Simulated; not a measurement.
Rows from a G0W0 calculation on MoS2/WS2 (heterobilayer) (G0W0 on PBEsol, plane waves, PAW; 9×9×1 mesh, 278 empty bands, screening to 50 eV), in eV. Spin-orbit coupling is left out.

```
row                      k  band   start       Σx  Σc at the solution      Vxc
  A  (0.111, 0.222, 0.000)    v1  -6.719  -19.724               1.595  -18.397
  B  (0.111, 0.222, 0.000)    c1  -3.989  -13.551              -3.439  -17.806
  C                      Γ    v2  -6.235  -18.451               1.278  -17.323
  D  (0.111, 0.222, 0.000)    c2  -3.609  -14.061              -3.665  -18.617
  E                      Γ    v1  -5.175  -19.296               0.937  -18.617
  F                      Γ    c1  -2.984  -13.720              -3.748  -18.395
```

Give the quasiparticle energies and the shift of each level.

The quasiparticle equation reads E = start + Σx + Σc(E) − Vxc.

```
row  E (eV)  shift (eV)
  A  -6.452      +0.267
  B  -3.172      +0.816
  C  -6.085      +0.150
  D  -2.718      +0.891
  E  -4.917      +0.258
  F  -2.058      +0.926
```

The gap over the computed points goes from 1.18 eV to 1.74 eV.

Limits: not at the basis limit; coarse mesh for a sheet; no spin-orbit coupling.

The run (G0W0, PBEsol, MoWS4, 6 atoms, k-mesh 9×9×1, cutoff 420 eV, 278 empty bands, screening cutoff 50 eV, contour deformation) took 62 s on 1 × NVIDIA H100 80GB HBM3 (shared by up to 6 runs) with 3 threads of AMD EPYC 7R13 (Zen 3), shared host.

[Paths, hosts, dates, memory and timing lines, banners, echoed tables and standing remarks are left out of the program output.]

[Logs are printed without paths, hosts, clocks, repeated set-up lines and the standing remarks that a program may print on its own settings, such as how far it seeks lower states.]

[Runs of the session that timed out or met a known fault of the program may be left out.]

[Cells called generated may have been cut or substituted from an entry of the Crystallography Open Database or the Materials Project.]

[Hosts, paths, dates, database ids (printed as entryN), source tags and the programs' standing remarks are cut or masked in the printed files.]
